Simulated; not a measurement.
# AlP(100) slab, H on both faces (90 atoms): cheaper and dearer calculations compared, part 2 of 3

Aim: see how far forces and energy of AlP(100) slab, H on both faces (90 atoms) move when the settings change, and what each change costs. A setting counts as converged where the r.m.s. difference of forces stays under 1 % of the r.m.s. force.

Kohn-Sham DFT, PBE, PAW (set soft_2), plane waves.

The cell: 27 Al, 27 P and 36 H. Caps of real hydrogen don't mimic the fractional bonds of a polar compound. Beside vacuum, support functions can miss their usual error bounds without a warning. Only the Γ point is sampled, in a cell whose shortest periodic width is 12 Å.

So far. Step 3 (Functional LDA): Forces differ from the reference by 103 meV/Å r.m.s., 24 % of their size. Step 4 (Functional revPBE): Forces differ from the reference by 27 meV/Å r.m.s., 6.3 % of their size.

## (5) Own harder PAW set (900 eV)

The potentials are swapped, which tests an error that a higher cutoff doesn't remove. The valence count goes from 252 to 468 electrons, so the frozen core changes too. Besides, the cutoff goes from 420 to 900 eV.

This step: Kohn-Sham DFT, PBE, PAW (dft set), plane waves.

The input, input.yaml:

```yaml
crystal:
  lattice:
    - [11.58877, 0.0, 0.0]
    - [0.0, 11.58877, 0.0]
    - [0.0, 0.0, 18.5608]
  atoms:
    [... the 90 atom lines of step 2 ...]
kpoints:
  mp_grid: { grid: [1, 1, 1] }
hamiltonian:
  xc: pbe
  pseudopotentials: { kind: paw, source: dft }
scf:
  occupations: { method: fermi_dirac, width: 0.025 }
output:
  forces: true
  populations: intrinsic
  dos:
    method: { smearing: { sigma: 0.08 } }
    de: 0.1
    projected:
      site_lists:
        Al: [Al]
        H: [H]
        P: [P]
        slab: [0, 1, 2, 3, 4, 5, 6, 7, 8, 9, 10, 11, 12, 13, 14, 15, 16, 17, 18, 19, 20, 21, 22, 23, 24, 25, 26, 27, 28, 29, 30, 31, 32, 33, 34, 35, 36, 37, 38, 39, 40, 41, 42, 43, 44, 45, 46, 47, 48, 49, 50, 51, 52, 53]
        hydrogen: [54, 55, 56, 57, 58, 59, 60, 61, 62, 63, 64, 65, 66, 67, 68, 69, 70, 71, 72, 73, 74, 75, 76, 77, 78, 79, 80, 81, 82, 83, 84, 85, 86, 87, 88, 89]
  eigenvalues: true
```

Run with:

```console
$ dft run input.yaml --threads 8 --pin off --max-ram 15872MiB --backend cpu --events-out ev --progress --plain --runs-dir out
```

Numbers of over 12 decimals in the logs are rounded to 6 here.

What it wrote:

```text
[...]
Crystal: 90 atoms, lattice volume = 2492.708 Å³
Basis set: ecut = 900 eV, 152923 PW (Γ), exchange–correlation on 256×256×432 points (8 copies of the dense FFT grid, shifted against one another)
Bands: 324, of which v1, the nominal top of the filled ones, is band 234 counted from 1 (233 counted from 0)
Symmetry: 1 space group operations
[...]
k-points: 1
[...]
SCF iter   1: F=—  HF=-86644.064458 eV  |F-HF|=—  |Δ(HF+E_count)|=         —  Δρ=5.01e-2  dr2=1.09e2  ethr=3.10e-3  ⟨swp⟩=11.0  Hψ=1732  notcnv=0  defer=49
[...]
SCF iter  26: F=—  HF=-86617.967171 eV  |F-HF|=—  |Δ(HF+E_count)|=   1.19e-8  Δρ=2.07e-6  dr2=1.82e-7  ethr=6.32e-11  ⟨swp⟩=2.0  Hψ=309  notcnv=0  defer=70
SCF iter  27: F=-86617.967171 eV  HF=-86617.967171 eV  |F-HF|=7.04e-8  |Δ(HF+E_count)|=   2.62e-8  Δρ=1.52e-6  dr2=9.85e-8  ethr=2.14e-11  ⟨swp⟩=23.0  Hψ=2612  notcnv=0
SCF 1 converged in 27 iterations: F = -86617.967171 eV  dr2 = 9.85e-8
[...]
SCF converged after 27 iterations
Free energy (F): -86617.967171 eV
[...]
Internal energy: -86617.832374 eV  (E = F + TS)
E sigma→0 (E₀):  -86617.899772 eV
Entropy (-TS):   -0.134798 eV (-1.498 meV/atom)
Fermi energy:    2.156451 eV
[...]
Σ components = -86617.967171   (vs F -86617.967171, Δ=0.00e0)
--- Forces (eV/Å), atoms counted from 1 ---
  atom   1  Al     0.33145416    -0.25869126     0.67943362
  atom   2  P     -0.55441948     0.00310914    -0.44930173
  atom   3  Al    -0.36244205    -0.20994460     0.41433098
  atom   4  P     -0.35554457     0.15834948    -0.74030020
[...]
atom  90  H     -0.10641936    -0.02873966     0.48900788
  max |Σ_I F_I| component: 1.84e-4 eV/Å
--- Band table (eV) ---
[...]
--- intrinsic populations: 90 sites ---
  site symbol       q [e]
     0     Al     10.7560
     1      P      4.9616
     2     Al     10.6827
[...]
89      H      1.1307
  spilling = 0.000000 (of n_electrons = 468.000000)
```

Elapsed: 68 s, on 8 threads of Arm Neoverse V2, shared host; peak memory 8.2 GiB.

Keys that differ from the reference: hamiltonian.pseudopotentials.kind = "paw" and hamiltonian.pseudopotentials.source = "dft".

Forces differ from the reference by 5.1 meV/Å r.m.s., 1.2 % of their size. It took 68 s and 27 cycles; the reference's time can't be set against it, since the two runs asked for unlike analyses.

## (6) Support functions medium

The cell is solved in localised support functions.

This step: Kohn-Sham DFT, PBE, PAW (set soft_2), localised support functions (medium).

input.yaml: that of step 5 with these lines changed.

```diff
@@ -11,10 +11,12 @@
   xc: pbe
-  pseudopotentials: { kind: paw, source: dft }
 scf:
   occupations: { method: fermi_dirac, width: 0.025 }
+  eigensolver: { kind: { support_functions: { accuracy: medium } } }
+  mixing: { beta: 0.4 }
+  max_iter: 150
 output:
   forces: true
-  populations: intrinsic
+  populations: true
   dos:
-    method: { smearing: { sigma: 0.08 } }
+    method: { smearing: { sigma: 0.15 } }
     de: 0.1
@@ -27,2 +29 @@
         hydrogen: [54, 55, 56, 57, 58, 59, 60, 61, 62, 63, 64, 65, 66, 67, 68, 69, 70, 71, 72, 73, 74, 75, 76, 77, 78, 79, 80, 81, 82, 83, 84, 85, 86, 87, 88, 89]
-  eigenvalues: true
```

What it wrote:

```text
Warning: scf.eigensolver.kind.support_functions: disabling space-group detection — the functions' gradient is summed over unrotated k-points, so no spatial operation reduces the k-mesh or symmetrises the density; time reversal is kept, so that k and −k are solved as one point where they differ and the mesh holds both, and exact exchange and, on two spinor components, a DFT+U term hold to it where the run has them: [...]
settings of this run that can trade accuracy for cost: scf.eigensolver.kind.support_functions [...]
[...]
Crystal: 90 atoms, lattice volume = 2492.708 Å³
Basis set: ecut = 420 eV, 48775 PW (Γ), exchange–correlation on 160×160×250 points (8 copies of the dense FFT grid, shifted against one another)
Bands: 152, of which v1, the nominal top of the filled ones, is band 126 counted from 1 (125 counted from 0)
Symmetry: 1 space group operations
k-points: 1
[...]
SCF iter   1: F=—  HF=-35483.225159 eV  |F-HF|=—  |Δ(HF+E_count)|=         —  Δρ=4.22e-2  dr2=9.29e1  ethr=1.00e-1
[...]
SCF iter  23: F=—  HF=-35491.327446 eV  |F-HF|=—  |Δ(HF+E_count)|=   1.85e-4  Δρ=7.87e-6  dr2=5.35e-6  ethr=1.53e-7  κ⁻¹=1.1e-7(r=7)
SCF iter  24: F=-35491.327918 eV  HF=-35491.327918 eV  |F-HF|=4.27e-7  |Δ(HF+E_count)|=   4.72e-4  Δρ=4.29e-6  dr2=9.05e-7  ethr=2.12e-9
SCF 1 converged in 24 iterations: F = -35491.333138 eV  dr2 = 9.05e-7
[...]
output.dos: on the support functions the solved levels are converged up to 0.540 eV from the Fermi level, so that the curves end at -0.284 eV, below the run's highest bands: a larger scf.n_extra_bands or scf.max_iter (beside forces or a stress its default or more) can extend them
SCF converged after 24 iterations
Stability not checked: this state was not tested for a lower state beside it, because the mixer in use, unlike msr1, does not test its closes by its own steps (another_mixer; see scf.mixing.algorithm and scf.lower_state_search)
Free energy (F): -35491.333138 eV
[...]
Internal energy: -35491.197250 eV  (E = F + TS)
E sigma→0 (E₀):  -35491.265194 eV
Entropy (-TS):   -0.135888 eV (-1.510 meV/atom)
Fermi energy:    1.791501 eV
[...]
Σ components = -35491.333138   (vs F -35491.333138, Δ=0.00e0)
--- Forces (eV/Å), atoms counted from 1 ---
  atom   1  Al     0.33040751    -0.25919915     0.67965385
  atom   2  P     -0.55460060     0.00452091    -0.44418218
  atom   3  Al    -0.36301173    -0.21050731     0.41171443
  atom   4  P     -0.35603353     0.15883218    -0.73863961
[...]
atom  90  H     -0.11873984    -0.02903578     0.49456866
  max |Σ_I F_I| component: 6.61e-3 eV/Å
--- Band table (eV) ---
[...]
guard bands above this table: 13 of the run's 152 bands (output.publish_guard_bands: true publishes all)
--- Löwdin populations: 90 sites ---
  site symbol       q [e]
     0     Al      2.6731
     1      P      4.9232
     2     Al      2.6057
[...]
89      H      1.1309
  spilling = 0.011555 (of n_electrons = 252.000000)
[...]
```

Run time: 55 s. Hardware: 8 threads; peak memory 3.2 GiB; 7.1 min of CPU time.

The program notes that the band table was not solved further than the SCF left it and it switched symmetry off.

Keys that differ from the reference: support_functions.accuracy = "medium", scf.max_iter = 150 and scf.mixing.beta = 0.4.

Forces differ from the reference by 1.4 meV/Å r.m.s., 0.32 % of their size, within a tolerance of 1 %; the energy by -1.3 meV/atom. It took 55 s and 24 cycles; the reference's time can't be set against it, since the two runs asked for unlike analyses.

## (7) Accuracy high

The program's preset is set to high. The cutoff stays at 420 eV, so this doesn't test the plane-wave basis.

This step: Kohn-Sham DFT, PBE, PAW (set soft_2), plane waves.

input.yaml: that of step 6 with these lines changed.

```diff
@@ -13,5 +13,2 @@
   occupations: { method: fermi_dirac, width: 0.025 }
-  eigensolver: { kind: { support_functions: { accuracy: medium } } }
-  mixing: { beta: 0.4 }
-  max_iter: 150
 output:
@@ -29 +26,3 @@
         hydrogen: [54, 55, 56, 57, 58, 59, 60, 61, 62, 63, 64, 65, 66, 67, 68, 69, 70, 71, 72, 73, 74, 75, 76, 77, 78, 79, 80, 81, 82, 83, 84, 85, 86, 87, 88, 89]
+  eigenvalues: true
+accuracy: high
```

What it wrote:

```text
[...]
Crystal: 90 atoms, lattice volume = 2492.708 Å³
Basis set: ecut = 420 eV, 48775 PW (Γ), exchange–correlation on 180×180×288 points (8 copies of the dense FFT grid, shifted against one another)
Bands: 216, of which v1, the nominal top of the filled ones, is band 126 counted from 1 (125 counted from 0)
Symmetry: 1 space group operations
[...]
k-points: 1
[...]
SCF iter   1: F=—  HF=-35492.262107 eV  |F-HF|=—  |Δ(HF+E_count)|=         —  Δρ=8.28e-3  dr2=2.14e1  ethr=1.77e-3  ⟨swp⟩=9.0  Hψ=1334  notcnv=0  defer=63
[...]
SCF iter  23: F=—  HF=-35491.215282 eV  |F-HF|=—  |Δ(HF+E_count)|=   4.51e-9  Δρ=2.30e-6  dr2=1.70e-7  ethr=1.02e-10  ⟨swp⟩=2.0  Hψ=147  notcnv=0  defer=70
SCF iter  24: F=-35491.215282 eV  HF=-35491.215282 eV  |F-HF|=8.93e-9  |Δ(HF+E_count)|=   5.40e-8  Δρ=1.66e-6  dr2=8.20e-8  ethr=3.97e-11  ⟨swp⟩=20.0  Hψ=1857  notcnv=0
SCF 1 converged in 24 iterations: F = -35491.215282 eV  dr2 = 8.20e-8
[...]
SCF converged after 24 iterations
Free energy (F): -35491.215282 eV
[...]
Internal energy: -35491.079413 eV  (E = F + TS)
E sigma→0 (E₀):  -35491.147347 eV
Entropy (-TS):   -0.135869 eV (-1.510 meV/atom)
Fermi energy:    1.791905 eV
[...]
Σ components = -35491.215282   (vs F -35491.215282, Δ=0.00e0)
--- Forces (eV/Å), atoms counted from 1 ---
  atom   1  Al     0.33039598    -0.25919564     0.67998327
  atom   2  P     -0.55517018     0.00461801    -0.44028914
  atom   3  Al    -0.36306562    -0.21060319     0.41143442
  atom   4  P     -0.35607083     0.15873548    -0.73846526
[...]
atom  90  H     -0.12097578    -0.02910377     0.49561770
  max |Σ_I F_I| component: 3.56e-4 eV/Å
--- Band table (eV) ---
[...]
--- Löwdin populations: 90 sites ---
  site symbol       q [e]
     0     Al      2.6733
     1      P      4.9233
     2     Al      2.6058
[...]
89      H      1.1308
  spilling = 0.011550 (of n_electrons = 252.000000)
```

Wall time 15 s (8 threads); peak memory 2.3 GiB; 1.9 min of CPU time.

Forces differ from the reference by 0.012 meV/Å r.m.s., 0.0027 % of their size, well within a tolerance of 1 %.

## (8) RPW86 exchange with PBE correlation+rVV10

The model changes to rPW86 exchange with PBE correlation+rVV10: the semilocal functional is swapped along with the treatment of dispersion, so the differences belong to both.

This step: Kohn-Sham DFT, rPW86 exchange with PBE correlation+rVV10, PAW (set soft_2), plane waves.

input.yaml: that of step 7 with these lines changed.

```diff
@@ -10,3 +10,4 @@
 hamiltonian:
-  xc: pbe
+  xc: { exchange: rpw86, correlation: pbe }
+  dispersion: rvv10
 scf:
@@ -15,5 +16,5 @@
   forces: true
-  populations: true
+  populations: intrinsic
   dos:
-    method: { smearing: { sigma: 0.15 } }
+    method: { smearing: { sigma: 0.08 } }
     de: 0.1
@@ -27,2 +28 @@
   eigenvalues: true
-accuracy: high
```

What it wrote:

```text
[...]
Crystal: 90 atoms, lattice volume = 2492.708 Å³
Basis set: ecut = 420 eV, 48775 PW (Γ), exchange–correlation on 180×180×288 points (8 copies of the dense FFT grid, shifted against one another)
Bands: 216, of which v1, the nominal top of the filled ones, is band 126 counted from 1 (125 counted from 0)
Symmetry: 1 space group operations
[...]
k-points: 1
[... 4 lines on functional and potentials left out ...]
rVV10 density: all electrons in the spheres
[...]
SCF iter   1: F=—  HF=-36078.867335 eV  |F-HF|=—  |Δ(HF+E_count)|=         —  Δρ=9.72e-3  dr2=2.33e1  ethr=1.77e-3  ⟨swp⟩=10.0  Hψ=1427  notcnv=0  defer=30
[...]
SCF iter  24: F=—  HF=-36077.402075 eV  |F-HF|=—  |Δ(HF+E_count)|=   2.15e-9  Δρ=2.08e-6  dr2=1.57e-7  ethr=9.39e-11  ⟨swp⟩=1.0  Hψ=148  notcnv=0  defer=68
SCF iter  25: F=-36077.402075 eV  HF=-36077.402075 eV  |F-HF|=1.80e-8  |Δ(HF+E_count)|=   2.93e-8  Δρ=1.45e-6  dr2=7.69e-8  ethr=3.97e-11  ⟨swp⟩=22.0  Hψ=1771  notcnv=0
SCF 1 converged in 25 iterations: F = -36077.402075 eV  dr2 = 7.69e-8
[...]
SCF converged after 25 iterations
Free energy (F): -36077.402075 eV
[...]
Internal energy: -36077.270159 eV  (E = F + TS)
E sigma→0 (E₀):  -36077.336117 eV
Entropy (-TS):   -0.131917 eV (-1.466 meV/atom)
Fermi energy:    1.732162 eV
[...]
Σ components = -36077.402075   (vs F -36077.402075, Δ=0.00e0)
--- Forces (eV/Å), atoms counted from 1 ---
  atom   1  Al     0.33652697    -0.25197380     0.62625409
  atom   2  P     -0.55497471    -0.00493592    -0.52776519
  atom   3  Al    -0.36078404    -0.21156882     0.44938478
  atom   4  P     -0.35807481     0.15646916    -0.73787504
[...]
atom  90  H      0.04960883    -0.02938943     0.43314163
  max |Σ_I F_I| component: 1.66e-4 eV/Å
--- Band table (eV) ---
[...]
--- intrinsic populations: 90 sites ---
  site symbol       q [e]
     0     Al      2.7074
     1      P      4.9706
     2     Al      2.6287
[...]
89      H      1.1566
  spilling = 0.000000 (of n_electrons = 252.000000)
```

Run time: 34 s. Hardware: 8 threads; peak memory 2.9 GiB.

Keys that differ from the reference: hamiltonian.dispersion = "rvv10", hamiltonian.xc removed, hamiltonian.xc.correlation = "pbe" and hamiltonian.xc.exchange = "rpw86".

Forces differ from the reference by 64 meV/Å r.m.s., 15 % of their size. It took 34 s and 25 cycles; the reference's time can't be set against it, since the two runs asked for unlike analyses.

## (9) All settings compared

Differences are against the plane-wave reference (Kohn-Sham DFT, PBE, PAW (set soft_2), plane waves), whose r.m.s. force component is 0.431 eV/Å. Energies are set beside the reference only for runs with its functional, potentials and electron count. Times are for 8 threads of Arm Neoverse V2, shared host. The reference's time includes ELF and grids, which some other runs skip.

```csv
run,"Δ force, r.m.s. (meV/Å)",share of r.m.s. force (%),Δ energy (meV/atom),cycles,time,host memory (GiB)
reference,-,-,-,24,17 s,2.1
functional LDA,103,24.0,-,26,15 s,1.9
functional revPBE,27.3,6.32,-,25,16 s,2.1
own harder PAW set (900 eV),5.14,1.19,-,27,68 s,8.2
support functions medium,1.36,0.315,-1.31,24,55 s,3.2
accuracy high,0.012,0.0027,0,24,15 s,2.3
rPW86 exchange with PBE correlation+rVV10,63.7,14.8,-,25,34 s,2.9
```

(Continued in part 3 of 3.)

[Logs are printed without paths, hosts, clocks, repeated set-up lines and the standing remarks that a program may print on its own settings, such as how far it seeks lower states.]

[Hosts, paths, dates, database ids (printed as entryN), source tags and the programs' standing remarks are cut or masked in the printed files.]
